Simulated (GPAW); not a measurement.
## 2H-TiBr2 monolayer: simulated STM images

Aim: Tersoff-Hamann images of 2H-TiBr2 monolayer at several biases.

Calculated with GPAW 26.7.0; GPAW, PAW setups; layer in a repeated cell with vacuum, relaxation of atoms and in-plane cell, in the first sound run; inputs show where later runs differ.

**1. Starting point**

The cell holds 3 atoms: 2 Br and 1 Ti. Cell: a = 3.614 Å, b = 3.614 Å, c = 21.552 Å, α = 90.0°, β = 90.0°, γ = 120.0°. Vacuum lies along c.

Structure file:

```cif
data_structure
_symmetry_space_group_name_H-M 'P 1'
_symmetry_Int_Tables_number 1
_cell_length_a 3.6142
_cell_length_b 3.6142
_cell_length_c 21.5516
_cell_angle_alpha 90.000
_cell_angle_beta 90.000
_cell_angle_gamma 120.000
_cell_volume 243.80
loop_
_atom_site_label
_atom_site_type_symbol
_atom_site_fract_x
_atom_site_fract_y
_atom_site_fract_z
_atom_site_occupancy
Br1 Br 0.33333 0.66667 0.41760 1
Ti2 Ti 0.00000 0.00000 0.50000 1
Br3 Br 0.33333 0.66667 0.58240 1
```

**2. Relaxation**

Forces are removed first; all later runs use this geometry.

run.py

```python
import json
import numpy as np
from ase import Atoms
from ase.filters import FrechetCellFilter
from ase.optimize import BFGS
from gpaw import GPAW, PW

slab = Atoms(
    ['Br', 'Ti', 'Br'],
    positions=[
        [-0.00000, 2.08664, 9.00000],
        [0.00000, 0.00000, 10.77582],
        [-0.00000, 2.08664, 12.55165]],
    cell=[[3.61416, 0.0, 0.0], [-1.80708, 3.12995, 0.0], [0.0, 0.0, 21.5516]],
    pbc=[True, True, True])

slab.calc = GPAW(mode=PW(600), xc='PBE', kpts={'size': (9, 9, 1), 'gamma': True},
                 occupations={'name': 'fermi-dirac', 'width': 0.05}, nbands='160%',
                 convergence={'density': 1e-05}, maxiter=200,
                 symmetry={'tolerance': 1e-3}, txt='slab.txt')
result = {}
# The in-plane cell is free; stress needs a cell that repeats along all three vectors
path = []
opt = BFGS(FrechetCellFilter(slab, mask=[1, 1, 0, 0, 0, 1]), maxstep=0.2)
opt.attach(lambda: path.append((slab.get_potential_energy(), slab.positions.tolist(), slab.get_forces().tolist())))
result['relaxed'] = bool(opt.run(fmax=0.02, steps=45))
result['path'] = path
result['cell'] = slab.cell.tolist()
print('in-plane lattice', slab.cell.cellpar().round(4)[[0, 1, 5]])
energy = slab.get_potential_energy()
fermi = slab.calc.get_fermi_level()
v = slab.calc.get_electrostatic_potential().mean((0, 1)) - fermi
n = slab.calc.get_pseudo_density().mean((0, 1))
L = slab.cell[2, 2]
z = np.arange(len(v)) * L / len(v)
low, high = slab.positions[:, 2].min(), slab.positions[:, 2].max()
below, above = np.interp([low - 6.8, high + 6.8], z, v)
slopes = [np.interp(x, z, np.gradient(v, z)) for x in (low - 6.8, high + 6.8)]
eps = np.array([[slab.calc.get_eigenvalues(k, s) for k in range(len(slab.calc.get_ibz_k_points()))]
                for s in range(slab.calc.get_number_of_spins())]) - fermi
top, bottom = eps[eps < 0].max(), eps[eps > 0].min()
dipole = slab.get_dipole_moment()[2]
print(f'energy {energy:.4f} eV, Fermi level {fermi:.4f} eV, dipole {dipole:.5f} e A')
print(f'potential 6.8 A off the faces, from the Fermi level: lower {below:.4f} eV, upper {above:.4f} eV')
print(f'slope of the potential there: lower {slopes[0]:.5f}, upper {slopes[1]:.5f} eV/A')
print(f'nearest levels on the mesh: {top:.4f} and {bottom:.4f} eV')
print('magnetic moment', round(slab.get_magnetic_moment(), 3))
result.update(energy=energy, fermi=fermi, dipole=dipole, below=below, above=above, slopes=slopes, edges=[top, bottom],
              z=z.tolist(), v=v.tolist(), n=n.tolist(), positions=slab.positions.tolist(),
              forces=slab.get_forces(apply_constraint=False).tolist(), moments=slab.get_magnetic_moments().tolist())
json.dump(result, open('result.json', 'w'))
```

Launch:

```console
> OMP_NUM_THREADS=1 OPENBLAS_NUM_THREADS=1 python run.py
```

The log of the run:

```text
Step          Energy          fmax
BFGS:    0      -13.090997        0.938526
BFGS:    1      -13.134030        0.847660
BFGS:    2      -13.266492        0.357083
BFGS:    3      -13.278837        0.117541
BFGS:    4      -13.279146        0.076332
BFGS:    5      -13.279418        0.085657
BFGS:    6      -13.279724        0.073229
BFGS:    7      -13.279973        0.034496
BFGS:    8      -13.280102        0.007267
in-plane lattice [  3.4665   3.4665 120.    ]
energy -13.2801 eV, Fermi level -0.4094 eV, dipole 0.00050 e A
potential 6.8 A off the faces, from the Fermi level: lower 3.5453 eV, upper 3.5434 eV
slope of the potential there: lower 0.00043, upper 0.00041 eV/A
nearest levels on the mesh: -0.3553 and 0.4382 eV
magnetic moment 0.0
```

Run time: 3.5 min. Hardware: 1 thread of Intel Xeon Platinum 8375C at 2.90GHz (Ice Lake), shared host; peak memory 0.33 GiB.

This run has no spin polarisation, although Ti can carry a moment.

Numbers from this step:

```
dipole along the normal                    : 5.01e-4 e·Å
levels nearest the Fermi level on the mesh : -0.3553, 0.4382 eV from the Fermi level
```

The electrostatic potential energy of an electron (without an applied field's), less the Fermi level, planar mean by z:

| z (Å) | electrostatic potential energy of an electron (without an applied field's), less the Fermi level, planar mean (eV) |
| --- | --- |
| 0.0 | 3.54 |
| 0.5 | 3.54 |
| 1.0 | 3.54 |
| 1.5 | 3.54 |
| 2.0 | 3.55 |
| 2.5 | 3.55 |
| 3.0 | 3.55 |
| 3.5 | 3.55 |
| 4.0 | 3.55 |
| 4.5 | 3.55 |
| 5.0 | 3.55 |
| 5.5 | 3.55 |
| 6.0 | 3.54 |
| 6.5 | 3.53 |
| 7.0 | 3.48 |
| 7.5 | 3.21 |
| 8.0 | 1.85 |
| 8.5 | -4.37 |
| 9.0 | -16.4 |
| 9.5 | -9.75 |
| 10.0 | -4.56 |
| 10.5 | -11.6 |
| 11.0 | -12.5 |
| 11.5 | -4.88 |
| 12.0 | -8.59 |
| 12.5 | -16.9 |
| 13.0 | -5.56 |
| 13.5 | 1.54 |
| 14.0 | 3.14 |
| 14.5 | 3.46 |
| 15.0 | 3.52 |
| 15.5 | 3.54 |
| 16.0 | 3.54 |
| 16.5 | 3.54 |
| 17.0 | 3.54 |
| 17.5 | 3.54 |
| 18.0 | 3.54 |
| 18.5 | 3.54 |
| 19.0 | 3.54 |
| 19.5 | 3.54 |
| 20.0 | 3.54 |
| 20.5 | 3.54 |
| 21.0 | 3.54 |

The pseudo valence density, planar mean oscillates, so the rows of the table below give means over windows of 1 Å about each position, cut where the curve ends. Its maxima inside the range that stand out by 2 % of the span (Å: e/Å³): 9.5: 0.427, 10.9: 1.17, 12.1: 0.427. Its minima: 10.0: 0.325, 11.6: 0.325.

Pseudo valence density, planar mean against z; means over each step:

| z (Å) | pseudo valence density, planar mean (e/Å³) |
| --- | --- |
| 5 | 1.3e-5 |
| 6 | 2.6e-4 |
| 7 | 0.00609 |
| 8 | 0.125 |
| 9 | 0.381 |
| 10 | 0.446 |
| 11 | 0.825 |
| 12 | 0.383 |
| 13 | 0.296 |
| 14 | 0.0354 |
| 15 | 0.00141 |
| 16 | 6.6e-5 |

The relaxation lowered the energy of the cell by 0.189 eV (energies extrapolated to zero smearing; the optimiser's log prints free energies). The largest force left on a free atom is 0.0056 eV/Å.

**3. The slab's potential**

The work function is the vacuum plateau of the electrostatic potential less the Fermi level; a dipole layer lets the two faces have plateaus of their own.

This step: GPAW, PAW setups; slab in vacuum (GPAW 26.7.0).

The cell differs from the one that the last finished run ended in (c 21.552 → 21.391 Å).

run.py

```python
import json
import numpy as np
from ase import Atoms
from ase.dft.stm import STM
from gpaw import GPAW, PW

slab = Atoms(
    ['Br', 'Ti', 'Br'],
    positions=[
        [-0.00000, 2.00138, 9.00000],
        [-0.00000, -0.00000, 10.69541],
        [-0.00000, 2.00138, 12.39083]],
    cell=[[3.46648, 0.0, 0.0], [-1.73324, 3.00206, 0.0], [0.0, 0.0, 21.3908]],
    pbc=[True, True, False])

slab.calc = GPAW(mode=PW(400), xc='PBE', kpts={'size': (9, 9, 1), 'gamma': True},
                 occupations={'name': 'fermi-dirac', 'width': 0.05}, nbands='160%',
                 convergence={'density': 1e-05}, maxiter=200,
                 poissonsolver={'dipolelayer': 'xy'},
                 symmetry={'tolerance': 1e-3}, txt='slab.txt')
result = {}
energy = slab.get_potential_energy()
fermi = slab.calc.get_fermi_level()
v = slab.calc.get_electrostatic_potential().mean((0, 1)) - fermi
n = slab.calc.get_pseudo_density().mean((0, 1))
L = slab.cell[2, 2]
z = np.arange(len(v)) * L / len(v)
low, high = slab.positions[:, 2].min(), slab.positions[:, 2].max()
below, above = np.interp([low - 6.8, high + 6.8], z, v)
slopes = [np.interp(x, z, np.gradient(v, z)) for x in (low - 6.8, high + 6.8)]
eps = np.array([[slab.calc.get_eigenvalues(k, s) for k in range(len(slab.calc.get_ibz_k_points()))]
                for s in range(slab.calc.get_number_of_spins())]) - fermi
top, bottom = eps[eps < 0].max(), eps[eps > 0].min()
dipole = slab.get_dipole_moment()[2]
print(f'energy {energy:.4f} eV, Fermi level {fermi:.4f} eV, dipole {dipole:.5f} e A')
print(f'potential 6.8 A off the faces, from the Fermi level: lower {below:.4f} eV, upper {above:.4f} eV')
print(f'slope of the potential there: lower {slopes[0]:.5f}, upper {slopes[1]:.5f} eV/A')
print(f'nearest levels on the mesh: {top:.4f} and {bottom:.4f} eV')
print('magnetic moment', round(slab.get_magnetic_moment(), 3))
result.update(energy=energy, fermi=fermi, dipole=dipole, below=below, above=above, slopes=slopes, edges=[top, bottom],
              z=z.tolist(), v=v.tolist(), n=n.tolist(), positions=slab.positions.tolist(),
              forces=slab.get_forces(apply_constraint=False).tolist(), moments=slab.get_magnetic_moments().tolist())

# Images need the states of the whole zone, up to time reversal
slab.calc = slab.calc.fixed_density(symmetry={'point_group': False}, txt='states.txt', nbands='250%',
                                    convergence={'bands': 'CBM+1.8'})
stm = STM(slab)
result['stm'] = []
for bias in [-2.0, -1.0, 1.5]:
    height = high + 4.0
    current = stm.get_averaged_current(bias, height)
    x, y, h = stm.scan(bias, current)
    i, f = divmod(height / L * stm.ldos.shape[2], 1)
    I = abs((1 - f) * stm.ldos[:, :, int(i)] + f * stm.ldos[:, :, int(i) + 1])
    print(f'bias {bias} V: mean current at 4.0 A {current:.4e}, corrugation {np.ptp(h):.4f} A')
    result['stm'].append(dict(bias=bias, current=current, h=(h - high).tolist(), I=I.tolist()))
json.dump(result, open('result.json', 'w'))
```

The log of the run:

```text
energy -13.2161 eV, Fermi level -0.3833 eV, dipole 0.00027 e A
potential 6.8 A off the faces, from the Fermi level: lower 3.5450 eV, upper 3.5398 eV
slope of the potential there: lower 0.00001, upper -0.00001 eV/A
nearest levels on the mesh: -0.3548 and 0.4374 eV
magnetic moment 0.0
bias -2.0 V: mean current at 4.0 A 2.3924e-06, corrugation 0.1640 A
bias -1.0 V: mean current at 4.0 A 2.3015e-06, corrugation 0.1524 A
bias 1.5 V: mean current at 4.0 A 3.2568e-05, corrugation 0.0393 A
```

The job ended after 40 s (1 thread; peak memory 0.34 GiB).

Numbers from this step:

```yaml
dipole_along_the_normal: 2.70e-4 e·Å
levels_nearest_the_fermi_level_on_the_mesh: -0.3548, 0.4374 eV from the Fermi level
upper_work_function: 3.540 eV
lower_work_function: 3.545 eV
corrugation_minus_2: 0.1640 Å
corrugation_minus_1: 0.1524 Å
corrugation_1p5: 0.03932 Å
upper_ionisation_energy: 3.895 eV
```

Electrostatic potential energy of an electron (without an applied field's), less the Fermi level, planar mean against z:

| z (Å) | electrostatic potential energy of an electron (without an applied field's), less the Fermi level, planar mean (eV) |
| --- | --- |
| 0.0 | 3.54 |
| 0.5 | 3.55 |
| 1.0 | 3.55 |
| 1.5 | 3.55 |
| 2.0 | 3.55 |
| 2.5 | 3.55 |
| 3.0 | 3.55 |
| 3.5 | 3.55 |
| 4.0 | 3.55 |
| 4.5 | 3.54 |
| 5.0 | 3.54 |
| 5.5 | 3.54 |
| 6.0 | 3.54 |
| 6.5 | 3.52 |
| 7.0 | 3.45 |
| 7.5 | 3.10 |
| 8.0 | 1.35 |
| 8.5 | -6.31 |
| 9.0 | -16.9 |
| 9.5 | -8.00 |
| 10.0 | -5.12 |
| 10.5 | -12.9 |
| 11.0 | -11.1 |
| 11.5 | -4.56 |
| 12.0 | -10.4 |
| 12.5 | -16.1 |
| 13.0 | -3.79 |
| 13.5 | 1.99 |
| 14.0 | 3.23 |
| 14.5 | 3.47 |
| 15.0 | 3.53 |
| 15.5 | 3.54 |
| 16.0 | 3.54 |
| 16.5 | 3.54 |
| 17.0 | 3.54 |
| 17.5 | 3.54 |
| 18.0 | 3.54 |
| 18.5 | 3.54 |
| 19.0 | 3.54 |
| 19.5 | 3.54 |
| 20.0 | 3.54 |
| 20.5 | 3.54 |
| 21.0 | 3.54 |

The pseudo valence density, planar mean oscillates, so the rows of the table below give means over windows of 0.5 Å about each position, cut where the curve ends. Its maxima inside the range that stand out by 2 % of the span (Å: e/Å³): 9.41: 0.427, 10.70: 1.21, 11.98: 0.427. Its minima: 9.84: 0.326, 11.55: 0.326.

Pseudo valence density, planar mean against z; means over each step:

| z (Å) | pseudo valence density, planar mean (e/Å³) |
| --- | --- |
| 5.5 | 5.6e-5 |
| 6.0 | 2.6e-4 |
| 6.5 | 0.00123 |
| 7.0 | 0.00577 |
| 7.5 | 0.0304 |
| 8.0 | 0.135 |
| 8.5 | 0.326 |
| 9.0 | 0.384 |
| 9.5 | 0.395 |
| 10.0 | 0.399 |
| 10.5 | 0.941 |
| 11.0 | 0.806 |
| 11.5 | 0.372 |
| 12.0 | 0.405 |
| 12.5 | 0.378 |
| 13.0 | 0.294 |
| 13.5 | 0.0970 |
| 14.0 | 0.0211 |
| 14.5 | 0.00431 |
| 15.0 | 8.3e-4 |
| 15.5 | 1.8e-4 |
| 16.0 | 4.2e-5 |

Tip height over the top atom over a1 and a2. Sample bias -2 V, constant current at the mean current 4.0 Å over the top atom.

Values in Å, 16 rows by 16 columns:
```
3.92 3.93 3.95 3.97 3.98 4.00 4.02 4.02 4.02 4.02 4.00 3.98 3.97 3.95 3.93 3.92
3.93 3.95 3.97 3.99 4.01 4.03 4.04 4.04 4.04 4.03 4.01 3.99 3.97 3.95 3.93 3.92
3.95 3.97 3.99 4.02 4.04 4.05 4.07 4.07 4.05 4.04 4.02 3.99 3.97 3.95 3.94 3.94
3.97 3.98 4.01 4.04 4.06 4.07 4.08 4.07 4.06 4.04 4.01 3.98 3.97 3.96 3.96 3.96
3.98 4.00 4.03 4.05 4.07 4.09 4.09 4.07 4.05 4.03 4.00 3.98 3.97 3.98 3.98 3.97
4.00 4.02 4.04 4.07 4.08 4.09 4.08 4.07 4.04 4.02 4.00 3.99 3.99 4.00 3.99 3.99
4.01 4.02 4.04 4.07 4.07 4.07 4.07 4.04 4.02 4.01 4.00 4.00 4.01 4.01 4.00 4.00
4.01 4.02 4.04 4.05 4.06 4.05 4.04 4.02 4.01 4.01 4.01 4.01 4.01 4.01 4.01 4.01
4.01 4.02 4.03 4.04 4.04 4.03 4.02 4.01 4.01 4.01 4.01 4.01 4.01 4.01 4.01 4.01
4.00 4.00 4.01 4.02 4.01 4.00 4.00 4.00 4.01 4.01 4.01 4.01 4.01 4.01 4.01 4.00
3.98 3.98 3.99 3.99 3.98 3.98 3.99 4.00 4.01 4.01 4.01 4.01 4.01 4.01 4.00 3.99
3.97 3.97 3.97 3.97 3.97 3.97 3.99 4.01 4.01 4.01 4.01 4.01 4.01 4.01 3.99 3.97
3.95 3.95 3.95 3.95 3.96 3.98 4.00 4.01 4.01 4.01 4.01 4.01 4.01 4.00 3.98 3.96
3.93 3.93 3.93 3.94 3.96 3.98 3.99 4.00 4.01 4.01 4.01 4.00 3.99 3.98 3.96 3.94
3.92 3.92 3.92 3.94 3.96 3.97 3.99 4.00 4.01 4.01 4.00 3.99 3.97 3.96 3.94 3.92
3.93 3.92 3.93 3.95 3.97 3.98 4.00 4.01 4.01 4.01 4.00 3.98 3.97 3.95 3.93 3.92
```
Columns: a1 from 0 to 0.938; rows upwards: a2 from 0 to 0.938.

Local density of states summed over the bias window over a1 and a2. Sample bias -2 V, constant height 4.0 Å over the top atom.

Ten even steps from '_' (2.07 × 1e-6 arbitrary) to '@' (2.83 × 1e-6 arbitrary):
```
______..::==++****++==::..______
____..--++**######**++--..______
__..--**##%%@@@@%%##**--..______
..::++##%%@@@@@@%%##++::........
::==**%%@@@@@@@@%%**==::::::::::
==++##@@@@@@@@@@##++==----------
++**##@@@@@@@@##**++============
++**##%%%%%%##**++==============
++++**####**++++================
====++**++======================
::::----::::--================--
..........::--==============--::
________..::--============--::..
________..::--==========--::..__
________..::--========--::..____
..______..::==++++++==::..______
```
Columns: a1 from 0 to 0.938; rows upwards: a2 from 0 to 0.938.

Tip height over the top atom over a1 and a2. Sample bias -1 V, constant current at the mean current 4.0 Å over the top atom.

Ten even steps from '_' (3.93 Å) to '@' (4.08 Å):
```
____..::--==++++++++==--::..____
__..::--++****##****++--::..____
..::--++####%%%%####++--::..____
::--++##%%@@@@@@%%##++--::......
--==**##@@@@@@@@##**==--::::::::
==++**%%@@@@@@%%**++==----==----
++++##%%@@@@%%##++++============
++++**##%%##**++++==============
++++**####**++++================
====++++++======================
--------------================--
::::::::::::--==============--::
..........::================::..
________..::--==========--::..__
________..::--========--::..____
______..::--==++++++==--::..____
```
Columns: a1 from 0 to 0.938; rows upwards: a2 from 0 to 0.938.

[end of part 1 of 2]

[Logs are printed without paths, hosts, clocks, repeated set-up lines and the standing remarks that a program may print on its own settings, such as how far it seeks lower states.]

[Hosts, paths, dates, database ids (printed as entryN), source tags and the programs' standing remarks are cut or masked in the printed files.]
